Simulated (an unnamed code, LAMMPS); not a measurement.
# Relaxing a frame of liquid aqueous FeCl2 from 298 K (168 atoms), part 2 of 2

Aim: bring a frame of liquid aqueous FeCl2 from 298 K (168 atoms) to a nearby minimum of the energy and see what moves.

unnamed code; Kohn-Sham DFT, PBE, PAW (set soft_2), plane waves.

The cell: 55 O, 110 H, 1 Fe and 2 Cl. The network of contacts between molecules at the start is that of the classical potential that made the cell. The functional has no dispersion term. The density was typed from a rule of thumb and may lie off the real one at this temperature. Without a Hubbard term or exact exchange, open shells on Fe are likely too delocalised.

So far, density (g/cm³): step 5 (distances and neighbours after relaxation) 1.10.

## (6) Single point at the relaxed geometry

The electronic structure is read at the final geometry, in a run of its own.

File input.yaml:

```yaml
crystal:
  lattice:
    - [11.8865, 0.0, 0.0]
    - [0.0, 11.8865, 0.0]
    - [0.0, 0.0, 11.8865]
  atoms:
    - { symbol: O, position: [0.90281, 0.62408, 0.74388] }
    - { symbol: H, position: [0.92356, 0.70469, 0.75947] }
    - { symbol: H, position: [0.8229, 0.6147, 0.76705] }
    - { symbol: O, position: [0.29059, 0.84968, 0.36168] }
    - { symbol: H, position: [0.25553, 0.82362, 0.43345] }
    - { symbol: H, position: [0.26941, 0.79365, 0.30455] }
    - { symbol: O, position: [0.47591, 0.17812, 0.28856] }
    - { symbol: H, position: [0.49679, 0.21819, 0.35836] }
    - { symbol: H, position: [0.40852, 0.21665, 0.25884] }
    - { symbol: O, position: [0.90649, 0.30947, 0.91195] }
    - { symbol: H, position: [0.9578, 0.37501, 0.90769] }
    - { symbol: H, position: [0.95084, 0.24378, 0.88632] }
    - { symbol: O, position: [0.43185, 0.10895, 0.82649] }
    - { symbol: H, position: [0.40908, 0.18858, 0.81331] }
    - { symbol: H, position: [0.44535, 0.07723, 0.75101] }
    - { symbol: O, position: [0.63847, 0.14402, 0.9186] }
    - { symbol: H, position: [0.68907, 0.08138, 0.90075] }
    - { symbol: H, position: [0.56384, 0.12327, 0.88614] }
    - { symbol: O, position: [0.29336, 0.29438, 0.18104] }
    - { symbol: H, position: [0.3207, 0.34584, 0.12112] }
    - { symbol: H, position: [0.22917, 0.33282, 0.21632] }
    - { symbol: O, position: [0.70515, 0.35592, 0.81712] }
    - { symbol: H, position: [0.66692, 0.2886, 0.84697] }
    - { symbol: H, position: [0.78427, 0.34057, 0.84047] }
    - { symbol: O, position: [0.91668, 0.05601, 0.07184] }
    - { symbol: H, position: [0.85583, 0.99994, 0.07234] }
    - { symbol: H, position: [0.95211, 0.05403, 0.99739] }
    - { symbol: O, position: [0.71837, 0.94458, 0.65171] }
    - { symbol: H, position: [0.73005, 0.92686, 0.73251] }
    - { symbol: H, position: [0.76763, 0.01326, 0.63868] }
    - { symbol: O, position: [0.61177, 0.7827, 0.39435] }
    - { symbol: H, position: [0.69111, 0.79885, 0.41833] }
    [... 130 atom lines left out ...]
    - { symbol: O, position: [0.26767, 0.41261, 0.48526] }
    - { symbol: H, position: [0.33379, 0.42374, 0.43323] }
    - { symbol: H, position: [0.29269, 0.44134, 0.55864] }
    - { symbol: Fe, position: [0.0418, 0.04747, 0.2087], spin: 4.0 }
    - { symbol: Cl, position: [0.07218, 0.11264, 0.85169] }
    - { symbol: Cl, position: [0.1855, 0.68063, 0.19182] }
magnetization:
  spin_polarized: true
kpoints:
  mp_grid: { grid: [1, 1, 1] }
hamiltonian:
  xc: pbe
scf:
  occupations: { method: fermi_dirac, width: 0.025 }
  lower_state_search: "off"
output:
  forces: true
  stress: true
  populations: true
  dos:
    method: { smearing: { sigma: 0.08 } }
    de: 0.1
    projected: { site_lists: { Cl: [Cl], Fe: [Fe], H: [H], O: [O] } }
  eigenvalues: true
  write_density: true
  write_potential: true
  volumetric_format: npy
  elf: true
```

Run with:

```sh
$ dft run input.yaml --threads 4 --pin off --max-ram 8192MiB --backend cpu --events-out ev --progress --plain --runs-dir out
```

The job ended after 88 s (4 threads of Arm Neoverse V2, shared host; peak memory 3.7 GiB; 5.8 min of CPU time).

The program notes that the exchange-correlation potential is rough where the density is thin.

Numbers from this run:

- free energy: -39627.6181 eV
- free energy per atom: -235.8787 eV/atom
- SCF cycles: 21
- pressure: 0.2963 GPa
- r.m.s. force component: 0.00317 eV/Å
- longest force: 0.03508 eV/Å
- Fermi energy: 1.72 eV
- gap (highest filled to lowest empty level): 0.4849 eV
- total moment: 4 μB
- absolute moment: 4.061 μB
- spilling of the projection: 0.01033

Löwdin charges by element and coordination (they lack the spilled electrons, 0.029 e an atom on average):

```csv
element,coordination,atoms,mean charge (e),spread,least,most
Cl,all,2,-0.538,0.0125,-0.551,-0.526
Fe,all,1,1.27,0,1.27,1.27
H,all,110,0.386,0.0087,0.358,0.415
O,all,55,-0.688,0.0145,-0.731,-0.663
O,2,49,-0.684,0.0106,-0.718,-0.663
O,3,6,-0.716,0.0114,-0.731,-0.702
```

Magnetic moments by element and coordination:

```csv
element,coordination,atoms,mean moment (μB),spread,least,most
Cl,all,2,6.0e-4,0,6.0e-4,6.0e-4
Fe,all,1,3.39,0,3.39,3.39
H,all,110,1.0e-4,3.0e-4,0,0.0016
O,all,55,0.002,0.0055,0,0.02
O,2,49,1.0e-4,1.0e-4,0,4.0e-4
O,3,6,0.0175,0.0017,0.0146,0.02
```

States in the cell by windows of 1 eV, zero at the Fermi level; the larger projections on atomic orbitals stand beside the total:

```csv
from (eV),to (eV),total up,total down,O p,H s,O s
-14,-12,0.0,0.0,0.0,0.0,0.0
-12,-11,2.7,2.6,3.7,1.6,0.0
-11,-10,41.6,41.5,57.7,23.8,0.1
-10,-9,10.7,10.9,15.2,6.1,0.0
-9,-8,8.0,7.6,11.6,1.8,1.5
-8,-7,21.3,21.1,33.1,3.8,4.3
-7,-6,21.9,22.5,37.5,2.2,3.8
-6,-5,19.7,18.5,35.6,0.4,0.6
-5,-4,43.4,44.6,79.1,0.5,0.1
-4,-3,3.8,1.9,1.2,0.1,0.0
-3,-2,1.8,0.0,0.3,0.0,0.0
-2,-1,1.2,0.0,0.3,0.0,0.0
-1,0,0.0,1.0,0.0,0.0,0.0
0,1,1.0,3.0,0.1,1.3,0.5
1,2,0.1,1.7,0.1,0.2,0.1
2,3,6.0,6.4,0.9,6.7,2.1
3,4,12.0,12.0,1.7,11.5,3.0
4,5,11.9,11.9,1.6,8.8,2.0
```

The curve was stored every 0.10 eV, coarse against its broadening of 0.08 eV, so these counts are rough.

Between -26 and -14 eV lie 114 more states.

The levels nearest the highest filled one (over half full), pooled over k-points and spins:

```csv
level less the highest filled one (eV),occupation
-3.26,1
-3.15,1
-1.93,1
-1.83,1
-1.59,1
0,1
0.485,0
0.527,0
1.03,0
1.04,0
1.59,0
2.20,0
```

Spin density in the ab plane at fractional z = 0.192, with atoms of O and H and Fe and Cl within 0.2 Å of it.

Ten even steps from '0' (0.0 e/Å³) to '9' (4.9 e/Å³), each cell a mean:
```
000000000000000000000000000000000
000000000000000000000000000000000
000000000000000000000000000000000
000000000000000000000000000000000
000000000000000000000000000000000
000000000000000000000000000000000
000000000000000000000000000000000
000000000000000000000000000000000
000000000000000000000000000000000
000000000000000000000000000000000
000000000000000000000000000000000
000000000000000000000000000000000
000000000000000000000000000000000
000000000000000000000000000000000
000000000000000000000000000000000
000000000000000000000000000000000
000000000000000000000000000000000
000000000000000000000000000000000
000000000000000000000000000000000
000000000000000000000000000000000
000000000000000000000000000000000
121000000000000000000000000000000
496100000000000000000000000000000
143000000000000000000000000000000
```
Columns run along a (11.9 Å), rows up along b (11.9 Å). Atoms in or near the plane, at fractional coordinates: O at (0.29, 0.29), O at (0.76, 0.49), H at (0.79, 0.42), H at (0.81, 0.55), H at (0.59, 0.17), H at (0.01, 0.37), Fe at (0.04, 0.05), Cl at (0.19, 0.68).

ELF in the ab plane at fractional z = 0.192, with atoms of O and H and Fe and Cl within 0.2 Å of it. It is the smooth field of the valence electrons, not physical close to the nuclei.

Values, 13 rows by 16 columns, each cell a mean:
```
0.12 0.25 0.40 0.10 0.01 0.00 0.00 0.00 0.00 0.02 0.36 0.73 0.79 0.29 0.15 0.15
0.04 0.23 0.45 0.11 0.01 0.00 0.01 0.01 0.08 0.15 0.38 0.67 0.51 0.14 0.22 0.28
0.01 0.13 0.35 0.39 0.18 0.02 0.04 0.08 0.50 0.67 0.59 0.12 0.02 0.01 0.05 0.06
0.07 0.63 0.81 0.77 0.70 0.12 0.02 0.06 0.49 0.72 0.69 0.18 0.00 0.00 0.02 0.03
0.14 0.57 0.79 0.75 0.77 0.22 0.00 0.04 0.25 0.30 0.19 0.03 0.04 0.04 0.18 0.26
0.06 0.17 0.53 0.61 0.38 0.05 0.02 0.31 0.73 0.52 0.11 0.38 0.66 0.60 0.16 0.26
0.04 0.06 0.03 0.03 0.01 0.00 0.03 0.43 0.81 0.75 0.39 0.77 0.66 0.59 0.06 0.02
0.63 0.56 0.28 0.12 0.18 0.14 0.02 0.06 0.23 0.17 0.08 0.38 0.74 0.39 0.07 0.25
0.69 0.56 0.22 0.67 0.70 0.70 0.24 0.01 0.00 0.00 0.01 0.02 0.25 0.65 0.62 0.25
0.04 0.06 0.04 0.37 0.74 0.77 0.20 0.12 0.09 0.13 0.30 0.17 0.43 0.67 0.58 0.08
0.04 0.20 0.21 0.08 0.26 0.21 0.10 0.31 0.22 0.78 0.78 0.73 0.18 0.14 0.04 0.03
0.29 0.22 0.11 0.04 0.02 0.00 0.03 0.15 0.08 0.44 0.69 0.57 0.11 0.01 0.03 0.09
0.62 0.40 0.07 0.06 0.04 0.00 0.00 0.01 0.01 0.05 0.27 0.66 0.34 0.05 0.04 0.16
```
Columns run along a (11.9 Å), rows up along b (11.9 Å). Atoms in or near the plane, at fractional coordinates: O at (0.29, 0.29), O at (0.76, 0.49), H at (0.79, 0.42), H at (0.81, 0.55), H at (0.59, 0.17), H at (0.01, 0.37), Fe at (0.04, 0.05), Cl at (0.19, 0.68).

Mean Löwdin charges: Cl -0.54, Fe +1.27, H +0.39, O -0.69 e (they miss 1.0 % of the electrons, so they add up to more than the cell's charge). The cell holds a total moment of 4.00 μB.

Local excerpt of 8 atoms (numbers count through the whole input) about Fe166, the only Fe atom; x, y, z are measured from there.

```csv
atom,x,y,z,distance (Å),bonds,Löwdin charge (e),moment (μB)
Fe166,0.00,0.00,0.00,0.00,6,1.27,3.39
O43,-0.72,1.37,1.38,2.08,3,-0.71,0.02
O97,0.99,1.39,-1.27,2.13,3,-0.72,0.02
O73,0.98,-1.48,-1.18,2.13,3,-0.70,0.02
O154,1.78,0.03,1.21,2.15,3,-0.73,0.02
O136,-1.28,-1.50,0.90,2.17,3,-0.73,0.02
O25,-1.49,0.10,-1.63,2.21,3,-0.70,0.01
H44,-0.33,2.28,1.24,2.61,1,0.39,0.00
```

The column of bonds counts only the pairs H-O within 1.21 Å, O-Fe within 2.62 Å; other neighbours, such as metal atoms beside each other in a compound, aren't counted, and periodic images can show an atom twice.

## (7) Summary of results

| Item | Value |
| --- | --- |
| energy change in the relaxation | -53.83 meV/atom |
| r.m.s. displacement | 0.72 Å |
| largest displacement | 1.461 Å |
| free energy per atom | -235.8787 eV/atom |
| pressure | 0.2963 GPa |
| r.m.s. force component | 0.00317 eV/Å |
| gap (highest filled to lowest empty level) | 0.4849 eV |
| wall time of the 3 DFT runs | 20 min |

**Reading.** Relaxation lowers the energy by 53.8 meV/atom and moves atoms by 0.72 Å r.m.s.; the r.m.s. force component goes from 0.51 to 0.0032 eV/Å, the pressure goes from -1.3 to 0.30 GPa, and the gap from 0.188 to 0.485 eV. By the final cutoffs no bond was broken or made. From the first step to the last the energy fell by 9.043 eV, and the largest move was 1.46 Å (H108). The O-Fe bonds change most in mean length: from 2.047 Å (spread 0.075) to 2.143 Å (spread 0.040). With the cutoffs above, all Fe atoms have 6, all H atoms have 1 and 89 % of O atoms have 2 bonded neighbours. The 55 water molecules hold 3.53 hydrogen bonds each to other water on average, with a mean O–O distance of 2.77 Å. The highest filled and lowest empty levels differ by 0.485 eV (at Γ alone); a semilocal functional tends to put such gaps too low. In a disordered cell it changes from sample to sample and from frame to frame. The cell holds a total moment of 4.00 μB.

What to keep in mind: In the spin-polarised runs the search for a state of lower energy was switched off. The network of contacts between molecules at the start is that of the classical potential that made the cell; in DFT atoms moved by 0.72 Å r.m.s. The run was spin polarised, started with a moment on one atom, ending at 4.0 μB in the cell; that starting order needn't be the real material's, and it bears on forces, charges and levels. With open d shells in the cell, the gap can be one between d levels of these ions, not the gap of the host.

[Logs are printed without paths, hosts, clocks, repeated set-up lines and the standing remarks that a program may print on its own settings, such as how far it seeks lower states.]

[Hosts, paths, dates, database ids (printed as entryN), source tags and the programs' standing remarks are cut or masked in the printed files.]
